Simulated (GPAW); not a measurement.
# Work function of 2H-ZrCl2 monolayer at several levels, part 2 of 2

Aim: the work function of both faces of 2H-ZrCl2 monolayer, and its spread over functionals and bases. Where a layer proves gapped, the work function hangs on where the smearing puts the Fermi level, and the band edges take its place.

GPAW 26.7.0; GPAW, PAW setups; layer in a repeated cell with vacuum, relaxation of atoms and in-plane cell (the session's first sound run).

So far, upper work function (eV): step 3 (plane waves, PBE) 3.56; step 4 (self-consistent run: xc = "RPBE") 3.47; step 5 (OptPBE vdW: xc = "optPBE-vdW", GPAW, PAW setups, GPAW) 3.81; step 6 (self-consistent run: xc = "revPBE") 3.46; step 7 (self-consistent run: xc = "vdW-DF2", GPAW, PAW setups, GPAW) 4.18.

### Step 8. Self-consistent run: xc = "LDA"

Level of this step: GPAW, PAW setups; slab in vacuum (GPAW).

The same geometry under LDA, to see how far the functional moves the levels against the vacuum.

Input file run.py:

```python
import json
import numpy as np
from ase import Atoms
from gpaw import GPAW, PW

slab = Atoms(
    ['Cl', 'Zr', 'Cl'],
    positions=[
        [-0.00000, 1.96618, 9.00000],
        [0.00000, -0.00000, 10.70887],
        [-0.00000, 1.96618, 12.41773]],
    cell=[[3.40552, -0.0, 0.0], [-1.70276, 2.94927, 0.0], [0.0, 0.0, 21.4177]],
    pbc=[True, True, False])

slab.calc = GPAW(mode=PW(400), xc='LDA', kpts={'size': (9, 9, 1), 'gamma': True},
                 occupations={'name': 'fermi-dirac', 'width': 0.05}, nbands='160%',
                 convergence={'density': 1e-05}, maxiter=200,
                 poissonsolver={'dipolelayer': 'xy'},
                 symmetry={'tolerance': 1e-3}, txt='slab.txt')
result = {}
energy = slab.get_potential_energy()
fermi = slab.calc.get_fermi_level()
v = slab.calc.get_electrostatic_potential().mean((0, 1)) - fermi
n = slab.calc.get_pseudo_density().mean((0, 1))
L = slab.cell[2, 2]
z = np.arange(len(v)) * L / len(v)
low, high = slab.positions[:, 2].min(), slab.positions[:, 2].max()
below, above = np.interp([low - 6.8, high + 6.8], z, v)
slopes = [np.interp(x, z, np.gradient(v, z)) for x in (low - 6.8, high + 6.8)]
eps = np.array([[slab.calc.get_eigenvalues(k, s) for k in range(len(slab.calc.get_ibz_k_points()))]
                for s in range(slab.calc.get_number_of_spins())]) - fermi
top, bottom = eps[eps < 0].max(), eps[eps > 0].min()
dipole = slab.get_dipole_moment()[2]
print(f'energy {energy:.4f} eV, Fermi level {fermi:.4f} eV, dipole {dipole:.5f} e A')
print(f'potential 6.8 A off the faces, from the Fermi level: lower {below:.4f} eV, upper {above:.4f} eV')
print(f'slope of the potential there: lower {slopes[0]:.5f}, upper {slopes[1]:.5f} eV/A')
print(f'nearest levels on the mesh: {top:.4f} and {bottom:.4f} eV')
print('magnetic moment', round(slab.get_magnetic_moment(), 3))
result.update(energy=energy, fermi=fermi, dipole=dipole, below=below, above=above, slopes=slopes, edges=[top, bottom],
              z=z.tolist(), v=v.tolist(), n=n.tolist(), positions=slab.positions.tolist(),
              forces=slab.get_forces(apply_constraint=False).tolist(), moments=slab.get_magnetic_moments().tolist())
json.dump(result, open('result.json', 'w'))
```

Run with:

```console
$ OMP_NUM_THREADS=1 OPENBLAS_NUM_THREADS=1 python run.py
```

Log:

```text
energy -17.9126 eV, Fermi level -0.4241 eV, dipole 0.00040 e A
potential 6.8 A off the faces, from the Fermi level: lower 3.8027 eV, upper 3.7960 eV
slope of the potential there: lower -0.00003, upper 0.00003 eV/A
nearest levels on the mesh: -0.4545 and 0.5220 eV
magnetic moment 0.0
```

Elapsed: 15 s, on 1 thread of Arm Neoverse V1, shared host; peak memory 0.18 GiB.

This step gave:

| Quantity | Value |
| --- | --- |
| dipole along the normal | 3.96e-4 e·Å |
| levels nearest the Fermi level on the mesh | -0.4545, 0.5220 eV from the Fermi level |
| upper work function | 3.796 eV |
| lower work function | 3.803 eV |
| upper ionisation energy | 4.251 eV |

Electrostatic potential energy of an electron (without an applied field's), less the Fermi level, planar mean against z:

```csv
z (Å),"electrostatic potential energy of an electron (without an applied field's), less the Fermi level, planar mean (eV)"
0.0,3.80
0.5,3.80
1.0,3.80
1.5,3.80
2.0,3.80
2.5,3.80
3.0,3.80
3.5,3.80
4.0,3.80
4.5,3.80
5.0,3.80
5.5,3.80
6.0,3.80
6.5,3.79
7.0,3.75
7.5,3.53
8.0,2.28
8.5,-4.23
9.0,-17.5
9.5,-6.89
10.0,-7.07
10.5,-18.3
11.0,-16.5
11.5,-5.99
12.0,-8.46
12.5,-16.5
13.0,-2.41
13.5,2.66
14.0,3.59
14.5,3.76
15.0,3.79
15.5,3.79
16.0,3.80
16.5,3.80
17.0,3.80
17.5,3.80
18.0,3.80
18.5,3.80
19.0,3.80
19.5,3.80
20.0,3.80
20.5,3.80
21.0,3.80
```

The highest filled level lies 0.455 eV under the Fermi level, so the ionisation energy from the upper face is 3.796 + 0.455 = 4.251 eV, against 4.026 eV in the base run.

### Step 9. Real-space grid: mode = "fd"

A real-space grid is a second complete basis, so it checks the plane-wave result.

run.py, as its differences from that of step 8:

```diff
@@ -3,3 +3,3 @@
 from ase import Atoms
-from gpaw import GPAW, PW
+from gpaw import GPAW
 
@@ -14,3 +14,3 @@
 
-slab.calc = GPAW(mode=PW(400), xc='LDA', kpts={'size': (9, 9, 1), 'gamma': True},
+slab.calc = GPAW(mode='fd', h=0.18, xc='PBE', kpts={'size': (9, 9, 1), 'gamma': True},
                  occupations={'name': 'fermi-dirac', 'width': 0.05}, nbands='160%',
```

Log:

```text
energy -16.0208 eV, Fermi level -3.5589 eV, dipole 0.00037 e A
potential 6.8 A off the faces, from the Fermi level: lower 3.5623 eV, upper 3.5556 eV
slope of the potential there: lower -0.00000, upper 0.00000 eV/A
nearest levels on the mesh: -0.4706 and 0.5393 eV
magnetic moment 0.0
```

Run time: 70 s. Hardware: 1 thread; peak memory 0.38 GiB.

Numbers from this step:

```yaml
dipole_along_the_normal: 3.68e-4 e·Å
levels_nearest_the_fermi_level_on_the_mesh: -0.4706, 0.5393 eV from the Fermi level
upper_work_function: 3.556 eV
lower_work_function: 3.562 eV
upper_ionisation_energy: 4.026 eV
```

The highest filled level lies 0.471 eV under the Fermi level, so the ionisation energy from the upper face is 3.556 + 0.471 = 4.026 eV, against 4.026 eV in the base run.

### Step 10. Atomic orbitals: mode = "lcao"

Atom-centred orbitals end a few angstrom from the surface, which tests how much the density's tail matters.

run.py, as its differences from that of step 9:

```diff
@@ -14,4 +14,4 @@
 
-slab.calc = GPAW(mode='fd', h=0.18, xc='PBE', kpts={'size': (9, 9, 1), 'gamma': True},
-                 occupations={'name': 'fermi-dirac', 'width': 0.05}, nbands='160%',
+slab.calc = GPAW(mode='lcao', basis='dzp', h=0.18, xc='PBE', kpts={'size': (9, 9, 1), 'gamma': True},
+                 occupations={'name': 'fermi-dirac', 'width': 0.05}, nbands='120%',
                  convergence={'density': 1e-05}, maxiter=200,
```

Log:

```text
energy -15.2678 eV, Fermi level -3.5625 eV, dipole 0.00037 e A
potential 6.8 A off the faces, from the Fermi level: lower 3.5658 eV, upper 3.5592 eV
slope of the potential there: lower -0.00000, upper -0.00000 eV/A
nearest levels on the mesh: -0.4840 and 0.5519 eV
magnetic moment 0.0
```

It took 43 s on 1 thread; peak memory 0.25 GiB.

This step gave:

```
levels nearest the Fermi level on the mesh : -0.4840, 0.5519 eV from the Fermi level
upper work function                        : 3.559 eV
lower work function                        : 3.566 eV
upper ionisation energy                    : 4.043 eV
```

The electrostatic potential energy of an electron (without an applied field's), less the Fermi level, planar mean by z:

```csv
z (Å),"electrostatic potential energy of an electron (without an applied field's), less the Fermi level, planar mean (eV)"
0,3.56
1,3.57
2,3.57
3,3.57
4,3.57
5,3.57
6,3.57
7,3.54
8,2.13
9,-17.7
10,-7.47
11,-16.9
12,-8.86
13,-2.52
14,3.40
15,3.56
16,3.56
17,3.56
18,3.56
19,3.56
20,3.56
21,3.56
```

The highest filled level lies 0.484 eV under the Fermi level, so the ionisation energy from the upper face is 3.559 + 0.484 = 4.043 eV, against 4.026 eV in the base run.

### Step 11. Cost and result by level

Times are for 1 thread of Arm Neoverse V1, shared host. The series side by side:

```csv
no.,run,upper ionisation energy (eV),time,memory (GiB)
1,pw,4.026,17 s,0.18
2,RPBE,3.941,17 s,0.18
3,optPBE vdW,4.285,25 s,0.32
4,revPBE,3.933,17 s,0.18
5,vdW DF2,4.481,27 s,0.32
6,LDA,4.251,15 s,0.18
7,fd,4.026,70 s,0.38
8,lcao,4.043,43 s,0.25
```

### Step 12. Side by side

Results and costs are gathered.

This step: comparison of work functions, dipole and cost (GPAW 26.7.0).

Ladder, by row:

```csv
step,code,"work function, upper (eV)","work function, lower (eV)",dipole (e Å),wall time (s),peak memory (GiB),threads
pw,GPAW,3.555,3.562,3.95e-4,17.36,0.18,1
RPBE,GPAW,3.468,3.474,3.95e-4,17.34,0.18,1
optPBE-vdW,GPAW,3.814,3.82,3.95e-4,25.49,0.32,1
revPBE,GPAW,3.457,3.464,3.95e-4,17.34,0.18,1
vdW-DF2,GPAW,4.181,4.188,3.95e-4,27.18,0.32,1
LDA,GPAW,3.796,3.803,3.96e-4,15.04,0.18,1
fd,GPAW,3.556,3.562,3.68e-4,70.05,0.38,1
lcao,GPAW,3.559,3.566,3.68e-4,42.92,0.25,1
```

### Step 13. A changed run

One more run, with changed settings.

This step: GPAW, PAW setups; slab in vacuum (GPAW 26.7.0).

run.py, as its differences from that of step 10:

```diff
@@ -3,3 +3,3 @@
 from ase import Atoms
-from gpaw import GPAW
+from gpaw import GPAW, PW
 
@@ -14,5 +14,5 @@
 
-slab.calc = GPAW(mode='lcao', basis='dzp', h=0.18, xc='PBE', kpts={'size': (9, 9, 1), 'gamma': True},
-                 occupations={'name': 'fermi-dirac', 'width': 0.05}, nbands='120%',
-                 convergence={'density': 1e-05}, maxiter=200,
+slab.calc = GPAW(mode=PW(400), xc='PBE', kpts={'size': (9, 9, 1), 'gamma': True},
+                 occupations={'name': 'fermi-dirac', 'width': 2.0}, nbands='160%',
+                 convergence={'density': 1e-05}, maxiter=75,
                  poissonsolver={'dipolelayer': 'xy'},
```

Log:

```text
gpaw.KohnShamConvergenceError
```

It took 81 s on 1 thread; peak memory 0.19 GiB.

The run stopped without converging, so none of its numbers is a property of the system.

The fault put into the input: a smearing of electronvolts, under a cap of 75 iterations, which ended the run (width = 2.0).

### Step 14. Summary of results

```
work function, upper and lower face (Fermi level placed in the gap by the smearing) : 3.555 and 3.562 eV
ionisation energy from the upper face (highest filled level on the mesh)            : 4.03 eV
electron affinity from the upper face (lowest empty Kohn-Sham level on the mesh)    : 3.02 eV
dipole along the normal                                                             : 4.0e-4 e Å
```

**Reading.** With plane waves and PBE the ionisation energy from the upper face is 4.03 eV and the Kohn-Sham electron affinity 3.02 eV. The levels nearest the Fermi level on the mesh lie 1.01 eV apart, so the slab is gapped there: the smearing puts the Fermi level inside the gap, and from either face the ionisation energy is the work function plus 0.47 eV. Both are Kohn-Sham levels on the mesh, and semilocal gaps are too small, so the affinity tends to come out too large and the ionisation energy too small. Work functions of a gapped slab move with the place of the Fermi level in the gap; over the runs without a planted fault the highest filled level on the mesh lies 3.93 (revPBE) to 4.48 eV (vdW-DF2) under the upper vacuum level. The starting lattice was a guess from atomic radii; the relaxation moved it by -4 %. The small printed dipole stands for a step of -7.1 meV from the lower to the upper face, and the probes find -6.7 meV; values this small are near the numerical noise of both. The layer's cell and atoms come from the relaxation; spin-orbit coupling and temperature are left out.

[Logs are printed without paths, hosts, clocks, repeated set-up lines and the standing remarks that a program may print on its own settings, such as how far it seeks lower states.]

[Hosts, paths, dates, database ids (printed as entryN), source tags and the programs' standing remarks are cut or masked in the printed files.]
